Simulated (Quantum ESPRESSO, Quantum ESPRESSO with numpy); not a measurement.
```cif
data_algan2
_symmetry_space_group_name_H-M 'Ima2'
_symmetry_Int_Tables_number 46
_cell_length_a 6.2743
_cell_length_b 6.2734
_cell_length_c 8.8824
_cell_angle_alpha 90.000
_cell_angle_beta 90.000
_cell_angle_gamma 90.000
_cell_volume 349.62
loop_
_atom_site_label
_atom_site_type_symbol
_atom_site_symmetry_multiplicity
_atom_site_Wyckoff_symbol
_atom_site_fract_x
_atom_site_fract_y
_atom_site_fract_z
_atom_site_occupancy
Ga1 Ga 4 b 0.75000 0.74976 0.74997 1
Ga2 Ga 4 a 0.50000 0.50000 0.50023 1
Al1 Al 4 a 0.00000 0.50000 0.99974 1
Al2 Al 4 b 0.75000 0.25080 0.74997 1
N1 N 8 c 0.49480 0.75501 0.62502 1
N2 N 4 b 0.75000 0.00526 0.87251 1
N3 N 4 b 0.75000 0.49483 0.87755 1
_calc_subject 'AlGaN2 (alloy, x = 0.5, one random ordering in a cell of 16 atoms, cell built by hand): band edges, effective masses and transport'
_calc_method 'DFT PBEsol, scalar-relativistic, plane waves, GBRV ultrasoft pseudopotentials'
_calc_program 'Quantum ESPRESSO 7.5 and Quantum ESPRESSO with numpy post-processing'
_calc_settings_of_one_run 'cutoff 45 Ry, 4×4×4 k-mesh, fixed occupations, SCF threshold 1.00e-11 Ry'
_calc_cost '6 runs, 34 min in all on 4 MPI ranks of Arm Neoverse V2, shared host (the runs of this entry)'
_calc_notes 'The structure was built from a prototype and need not be the compound’s stable phase. Semilocal functionals usually give gaps that are too small, and light masses that are too light along with them. Spin–orbit coupling is left out, which can shift and split bands of the heavier elements.'
_calc_gap '2.735 eV, direct'
_calc_valence_band_maximum 'Γ'
_calc_conduction_band_minimum 'Γ'
_calc_electron_masses_m '0.224, 0.242, 0.249'
_calc_hole_masses_along_100_from_the_top_branch_down_m '1.08, 0.202'
_calc_hole_masses_along_001_from_the_top_branch_down_m '0.236, 1.32, 1.18'
_calc_seebeck_coefficient_at_300_k_p_type_1e19_cm_minus3_x_y_z '479, 480, 478 µV/K'
```

[Launcher and loader lines and one remark on files are left out of these logs.]

[Logs are printed without paths, hosts, clocks, repeated set-up lines and the standing remarks that a program may print on its own settings, such as how far it seeks lower states.]

[Hosts, paths, dates, database ids (printed as entryN), source tags and the programs' standing remarks are cut or masked in the printed files.]
